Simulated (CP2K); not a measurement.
## Core excitations of 1,4-difluorobenzene

Aim: the absorption lines of gas-phase 1,4-difluorobenzene (C K edge), atom by atom, and how they depend on functional, basis and the core-level correction.

Program: CP2K 2026.2. Level of theory: linear-response TDDFT with core-valence separation, all-electron GAPW. Results are calculated unless marked as measured.

This is a report of a sequence of runs, with most program output left out.

### Step 1. Set-up

Bond lengths: F1–C2 1.339 Å, C2–C3 1.393 Å, C3–C4 1.395 Å, C4–C5 1.393 Å, C5–F6 1.339 Å, C5–C7 1.393 Å, C2–C8 1.393 Å, C7–C8 1.395 Å, C3–H9 1.085 Å, C4–H10 1.085 Å, C7–H11 1.085 Å, C8–H12 1.085 Å. Angles: F1–C2–C3 119.4°, F1–C2–C8 119.4°, C3–C2–C8 121.1°, C2–C3–C4 119.4°, C2–C3–H9 119.7°, C4–C3–H9 120.8°, C3–C4–C5 119.4°, C3–C4–H10 120.8°, C5–C4–H10 119.7°, C4–C5–F6 119.4°, C4–C5–C7 121.1°, F6–C5–C7 119.4°, C5–C7–C8 119.4°, C5–C7–H11 119.7°.

### Step 2. Relaxing the start structure

The start structure is a rough guess, built from the bonding pattern.

run.inp

```
&GLOBAL
  PROJECT mol
  RUN_TYPE GEO_OPT
  PRINT_LEVEL LOW
  PREFERRED_DIAG_LIBRARY SCALAPACK
&END GLOBAL
&MOTION
  &GEO_OPT
    OPTIMIZER BFGS
    MAX_ITER 60
    MAX_FORCE 6.0E-4
    MAX_DR 6.0E-3
    RMS_DR 3.0E-3
  &END GEO_OPT
&END MOTION
&FORCE_EVAL
  &DFT
    BASIS_SET_FILE_NAME BASIS_MOLOPT_UZH
    POTENTIAL_FILE_NAME POTENTIAL_UZH
    CHARGE 0
    &MGRID
      CUTOFF 320
      REL_CUTOFF 40
    &END MGRID
    &SCF
      EPS_SCF 1.0E-6
      MAX_SCF 60
    &END SCF
    &XC
      &XC_FUNCTIONAL PBE
      &END XC_FUNCTIONAL
    &END XC
  &END DFT
  &SUBSYS
    &CELL
      ABC 13 13 13
      PERIODIC XYZ
    &END CELL
    &TOPOLOGY
      &CENTER_COORDINATES
      &END CENTER_COORDINATES
    &END TOPOLOGY
    &COORD
      F     2.710800    0.195400   -0.126500
      C     1.376600    0.099200   -0.064200
      C     0.608000    1.259900   -0.025200
      C    -0.781700    1.159800    0.039600
      C    -1.376600   -0.099200    0.064200
      F    -2.710800   -0.195400    0.126500
      C    -0.608000   -1.259900    0.025200
      C     0.781700   -1.159800   -0.039600
      H     1.095600    2.229300   -0.045500
      H    -1.402800    2.049300    0.071100
      H    -1.095600   -2.229300    0.045500
      H     1.402800   -2.049300   -0.071100
    &END COORD
    &KIND F
      BASIS_SET TZV2P-MOLOPT-PBE-GTH-q7
      POTENTIAL GTH-PBE-q7
    &END KIND
    &KIND C
      BASIS_SET TZV2P-MOLOPT-PBE-GTH-q4
      POTENTIAL GTH-PBE-q4
    &END KIND
    &KIND H
      BASIS_SET TZV2P-MOLOPT-PBE-GTH-q1
      POTENTIAL GTH-PBE-q1
    &END KIND
  &END SUBSYS
&END FORCE_EVAL
```

On the command line:

```console
$ OMP_NUM_THREADS=2 cp2k.psmp -i run.inp -o run.out
```

Wall time 2.6 min (2 threads of Arm Neoverse V2, shared host); peak memory 1.2 GiB.

The optimisation converged. Bond lengths (Å): F1–C2 1.363, C2–C3 1.391, C2–C8 1.391, C3–C4 1.396, C4–C5 1.391, C5–F6 1.363, C5–C7 1.391, C7–C8 1.396, C–H 1.088.

### Step 3. C K edge, PBEh(45%), aug-cc-pVDZ

One atom of each bonding pattern is excited: C2 (bonded to 2 C and F), counted 2 times and C3 (bonded to 2 C and H), counted 4 times.

run.inp

```
&GLOBAL
  PROJECT mol
  RUN_TYPE ENERGY
  PRINT_LEVEL LOW
  PREFERRED_DIAG_LIBRARY SCALAPACK
&END GLOBAL
&FORCE_EVAL
  &DFT
    BASIS_SET_FILE_NAME EMSL_BASIS_SETS
    POTENTIAL_FILE_NAME POTENTIAL
    AUTO_BASIS RI_XAS MEDIUM
    CHARGE 0
    &MGRID
      CUTOFF 300
      REL_CUTOFF 50
      NGRIDS 5
    &END MGRID
    &QS
      METHOD GAPW
    &END QS
    &POISSON
      PERIODIC NONE
      PSOLVER WAVELET
    &END POISSON
    &SCF
      SCF_GUESS ATOMIC
      EPS_SCF 1.0E-07
      MAX_SCF 60
    &END SCF
    &XC
      &XC_FUNCTIONAL
        &HYB_GGA_XC_PBEH
          _BETA 0.45
        &END HYB_GGA_XC_PBEH
      &END XC_FUNCTIONAL
      &HF
        FRACTION 0.45
        &MEMORY
          MAX_MEMORY 6000
        &END MEMORY
      &END HF
    &END XC
    &XAS_TDP
      &DONOR_STATES
        DEFINE_EXCITED BY_INDEX
        ATOM_LIST 2 3
        STATE_TYPES 1s 1s
        N_SEARCH 8
        LOCALIZE
      &END DONOR_STATES
      TAMM_DANCOFF T
      N_EXCITED 30
      GRID C 150 200
      &KERNEL
        RI_REGION 3
        &XC_FUNCTIONAL
          &HYB_GGA_XC_PBEH
            _BETA 0.45
          &END HYB_GGA_XC_PBEH
        &END XC_FUNCTIONAL
        &EXACT_EXCHANGE
          FRACTION 0.45
        &END EXACT_EXCHANGE
      &END KERNEL
    &END XAS_TDP
    &LOCALIZE
    &END LOCALIZE
  &END DFT
  &SUBSYS
    &CELL
      ABC 14 14 14
      PERIODIC NONE
    &END CELL
    &TOPOLOGY
      &CENTER_COORDINATES
      &END CENTER_COORDINATES
    &END TOPOLOGY
    &COORD
      F     2.715097    0.181087   -0.091245
      C     1.356180    0.091074   -0.046013
      C     0.614493    1.267410   -0.016051
      C    -0.777849    1.173674    0.031329
      C    -1.356180   -0.091074    0.046013
      F    -2.715097   -0.181087    0.091245
      C    -0.614493   -1.267410    0.016051
      C     0.777849   -1.173674   -0.031329
      H     1.121166    2.230602   -0.031632
      H    -1.410447    2.059062    0.057934
      H    -1.121166   -2.230602    0.031632
      H     1.410447   -2.059062   -0.057934
    &END COORD
    &KIND F
      BASIS_SET aug-cc-pVDZ
      POTENTIAL ALL
    &END KIND
    &KIND C
      BASIS_SET aug-cc-pVDZ
      POTENTIAL ALL
    &END KIND
    &KIND H
      BASIS_SET aug-cc-pVDZ
      POTENTIAL ALL
    &END KIND
  &END SUBSYS
&END FORCE_EVAL
```

Run time: 92 s. Hardware: 2 threads; peak memory 2.7 GiB.

220 basis functions. The leading line of an atom is its first one with 35 % of the strongest within 2.5 eV of its lowest line over the strength cut. The first lines with a strength over 0.0015, states within 0.01 eV together:

```tsv
atom	energy (eV)	states	strength, one atom
C2 (bonded to 2 C and F), 2 alike	283.74	1	0.0602
	286.21	1	0.0453
	288.85	1	0.0085
	289.38	1	0.0051
	290.04	2	0.0056
	290.64	1	0.0044
	290.75	1	0.0057
C3 (bonded to 2 C and H), 4 alike	281.55	1	0.0501
	284.76	1	0.0125
	285.66	1	0.0022
	286.51	1	0.0049
	287.19	1	0.0042
	287.32	1	0.0020
	287.59	2	0.0044
```

On this uncorrected scale the thresholds (GW2X ionisation energy less its shift, from the run below) lie at C2 288.7 and C3 286.8 eV; lines above them are discretised continuum.

Broadened with Gaussians of full width 0.5 eV, alike atoms added (oscillator strength per eV; rows of zeros left out):

```tsv
E (eV)	sum	C2	C3
281.00	0.014	0.000	0.014
281.25	0.143	0.000	0.143
281.50	0.368	0.000	0.368
281.75	0.236	0.000	0.236
282.00	0.038	0.000	0.038
282.25	0.002	0.000	0.002
283.00	0.001	0.001	0.000
283.25	0.017	0.017	0.000
283.50	0.126	0.123	0.003
283.75	0.231	0.226	0.005
284.00	0.107	0.104	0.003
284.25	0.017	0.012	0.005
284.50	0.044	0.000	0.044
284.75	0.094	0.000	0.094
285.00	0.050	0.000	0.050
285.25	0.009	0.000	0.009
285.50	0.014	0.001	0.014
285.75	0.037	0.016	0.021
286.00	0.119	0.103	0.015
286.25	0.190	0.168	0.023
286.50	0.112	0.068	0.044
286.75	0.040	0.007	0.033
287.00	0.033	0.000	0.032
287.25	0.054	0.001	0.053
287.50	0.053	0.000	0.053
287.75	0.038	0.000	0.038
288.00	0.029	0.001	0.028
288.25	0.063	0.002	0.060
288.50	0.135	0.011	0.125
288.75	0.144	0.031	0.113
289.00	0.079	0.029	0.050
289.25	0.047	0.022	0.025
289.50	0.040	0.019	0.021
289.75	0.022	0.015	0.008
290.00	0.035	0.022	0.013
290.25	0.079	0.019	0.060
290.50	0.117	0.031	0.086
290.75	0.113	0.046	0.067
291.00	0.089	0.024	0.065
```

### Step 4. GW2X correction, C K edge

Changed: GW2X switched on. The orbitals of the earlier run with this functional and basis are copied in, so most of the SCF is skipped.

run.inp, as its differences from that of step 3:

```diff
@@ -25,3 +25,3 @@
     &SCF
-      SCF_GUESS ATOMIC
+      SCF_GUESS RESTART
       EPS_SCF 1.0E-07
@@ -64,2 +64,4 @@
       &END KERNEL
+      &GW2X
+      &END GW2X
     &END XAS_TDP
```

It took 33 s on 2 threads; peak memory 2.9 GiB.

The closing ENERGY line (-428.434 Ha) differs from the SCF total energy (-430.334 Ha); it is printed after the GW2X step and isn't used here.

Against PBEh(45%) in aug-cc-pVDZ, the leading lines move by +5.82 eV (C2, to 289.56) and +5.79 eV (C3, to 287.34).

```tsv
atom	GW2X shift (eV)	core ionisation energy (eV)	leading line (eV)	term value (eV)
C2	5.82	294.54	289.56	4.98
C3	5.80	292.59	287.34	5.25
```

### Step 5. Another functional, C K edge

Changed: functional from PBEh(45%) to PBE0.

run.inp, as its differences from that of step 3:

```diff
@@ -32,3 +32,2 @@
         &HYB_GGA_XC_PBEH
-          _BETA 0.45
         &END HYB_GGA_XC_PBEH
@@ -36,3 +35,3 @@
       &HF
-        FRACTION 0.45
+        FRACTION 0.25
         &MEMORY
@@ -57,3 +56,2 @@
           &HYB_GGA_XC_PBEH
-            _BETA 0.45
           &END HYB_GGA_XC_PBEH
@@ -61,3 +59,3 @@
         &EXACT_EXCHANGE
-          FRACTION 0.45
+          FRACTION 0.25
         &END EXACT_EXCHANGE
```

It took 85 s on 2 threads; peak memory 2.7 GiB; 2.5 min of CPU time.

Against PBEh(45%) in aug-cc-pVDZ, the leading lines move by -5.52 eV (C2, to 278.22) and -5.66 eV (C3, to 275.89); the strength of C2's goes from 0.0602 to 0.0465. The next line of C2 over the strength cut lies 2.04 eV higher, against 2.47.

### Step 6. Another basis, C K edge

Changed: basis from aug-cc-pVDZ to pc-2.

run.inp, as its differences from that of step 3:

```diff
@@ -92,3 +92,3 @@
     &KIND F
-      BASIS_SET aug-cc-pVDZ
+      BASIS_SET pc-2
       POTENTIAL ALL
@@ -96,3 +96,3 @@
     &KIND C
-      BASIS_SET aug-cc-pVDZ
+      BASIS_SET pc-2
       POTENTIAL ALL
@@ -100,3 +100,3 @@
     &KIND H
-      BASIS_SET aug-cc-pVDZ
+      BASIS_SET pc-2
       POTENTIAL ALL
```

Elapsed: 1.9 min, on 2 threads; peak memory 4.6 GiB; 3.5 min of CPU time.

Against PBEh(45%) in aug-cc-pVDZ, the leading lines move by -0.32 eV (C2, to 283.42) and -0.30 eV (C3, to 281.25); the strength of C2's goes from 0.0602 to 0.0642. The next line of C2 over the strength cut lies 2.59 eV higher, against 2.47.

```tsv
atom	energy (eV)	states	strength, one atom
C2 (bonded to 2 C and F), 2 alike	283.42	1	0.0642
	286.01	1	0.0507
	288.95	1	0.0020
	289.42	1	0.0015
C3 (bonded to 2 C and H), 4 alike	281.25	1	0.0525
	284.69	1	0.0174
	286.49	1	0.0038
	286.72	1	0.0016
```

### Step 7. Scalar relativity, C K edge

Changed: relativity from none to ZORA.

run.inp, as its differences from that of step 3:

```diff
@@ -29,2 +29,7 @@
     &END SCF
+    &RELATIVISTIC
+      METHOD ZORA
+      ZORA_TYPE MP
+      TRANSFORMATION ATOM
+    &END RELATIVISTIC
     &XC
```

The job ended after 92 s (2 threads; peak memory 2.7 GiB; 2.7 min of CPU time).

Against PBEh(45%) in aug-cc-pVDZ, the leading lines move by +0.27 eV (C2, to 284.01) and +0.19 eV (C3, to 281.74). The next line of C2 over the strength cut lies 2.52 eV higher, against 2.47.

### Step 8. The C K edge level by level

```tsv
level	exact exchange (%)	C2 (eV)	C3 (eV)
PBE0	25	278.22	275.89
PBEh(45%)	45	283.74	281.55
PBEh(45%) + GW2X	45	289.56	287.34
```

Leading lines.

### Step 9. Results

| Quantity | Value |
| --- | --- |
| C 1s ionisation energy, PBEh(45%) + GW2X | C2 294.54 and C3 292.59 eV |
| C K edge, leading lines, PBEh(45%) + GW2X | C2 289.56 eV and C3 287.34 eV |

**Reading.** ZORA raises the C K line by 0.27 eV in this basis. At the C K edge the leading line of C2 moves from 278.2 eV (PBE0) to 283.7 eV (PBEh(45%)); with GW2X it lies at 289.6 eV (PBEh(45%)). At PBEh(45%) + GW2X the leading lines run from C3 (bonded to 2 C and H) to C2 (bonded to 2 C and F) over 2.22 eV. Lines are vertical, at one geometry, with no vibrational structure. GW2X ionisation energies and lines can be off by 1 to 2 eV either way, and a good line position may hide errors that cancel. These values hold no scalar relativity, about 0.1 eV for C 1s. Rydberg lines, and the discretised continuum above threshold, depend on the basis and the box.

[Logs are printed without paths, hosts, clocks, repeated set-up lines and the standing remarks that a program may print on its own settings, such as how far it seeks lower states.]

[Hosts, paths, dates, database ids (printed as entryN), source tags and the programs' standing remarks are cut or masked in the printed files.]
